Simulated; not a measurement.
Records of electronic-structure calculations.

```xyz
6
Lattice="3.599 0.000 0.000 -1.800 3.117 0.000 0.000 0.000 22.538" Properties=species:S:1:pos:R:3 subject="Simulated STM of 1T-HgF2, 2 layers, AA" method="plane-wave DFT, LDA, built-in PAW; Tersoff-Hamann images (and 1 further level or step)" program="unnamed code" settings_of_one_run="cutoff 600 eV, 30×30×1 k-mesh, Fermi-Dirac occupations, smearing width 0.05 eV, surface 1T-HgF2, 2 layers, AA, biases (-0.8, -2, -3, 0.8, 2, 3) V, heights (3, 5) Å" cost="3 runs, 13 min in all on 2 threads of Arm Neoverse N1, shared host (the runs of this entry)" notes="The program’s warnings: xc potential rough in thin density. Spin-orbit coupling is left out, which matters for the bands of elements this heavy." filled_states_sample_bias_minus_0p8_v_setpoint_the_mean_density_at_3_a="corrugation 0.24 Å, highest 0.9 Å off the nearest upper atom (F)" filled_states_sample_bias_minus_0p8_v_setpoint_the_mean_density_at_5_a="corrugation 0.039 Å, highest over F" filled_states_sample_bias_minus_2_v_setpoint_the_mean_density_at_3_a="corrugation 0.36 Å, highest over F" filled_states_sample_bias_minus_2_v_setpoint_the_mean_density_at_5_a="corrugation 0.13 Å, highest over F" filled_states_sample_bias_minus_3_v_setpoint_the_mean_density_at_3_a="corrugation 0.42 Å, highest over F" filled_states_sample_bias_minus_3_v_setpoint_the_mean_density_at_5_a="corrugation 0.14 Å, highest over F" empty_states_sample_bias_plus_0p8_v_setpoint_the_mean_density_at_3_a="corrugation 0.091 Å, highest over F" empty_states_sample_bias_plus_0p8_v_setpoint_the_mean_density_at_5_a="corrugation 0.013 Å, highest over F" empty_states_sample_bias_plus_2_v_setpoint_the_mean_density_at_3_a="corrugation 0.086 Å, highest over F" empty_states_sample_bias_plus_2_v_setpoint_the_mean_density_at_5_a="corrugation 0.015 Å, highest over F" empty_states_sample_bias_plus_3_v_setpoint_the_mean_density_at_3_a="corrugation 0.094 Å, highest over F" empty_states_sample_bias_plus_3_v_setpoint_the_mean_density_at_5_a="corrugation 0.020 Å, highest over F"
F     1.800    1.039    8.500
Hg    0.000    0.000    9.457
F     0.000    2.078   10.395
F     1.800    1.039   12.143
Hg    0.000    0.000   13.081
F     0.000    2.078   14.038
```

[Logs are printed without paths, hosts, clocks, repeated set-up lines and the standing remarks that a program may print on its own settings, such as how far it seeks lower states.]

[Hosts, paths, dates, database ids (printed as entryN), source tags and the programs' standing remarks are cut or masked in the printed files.]
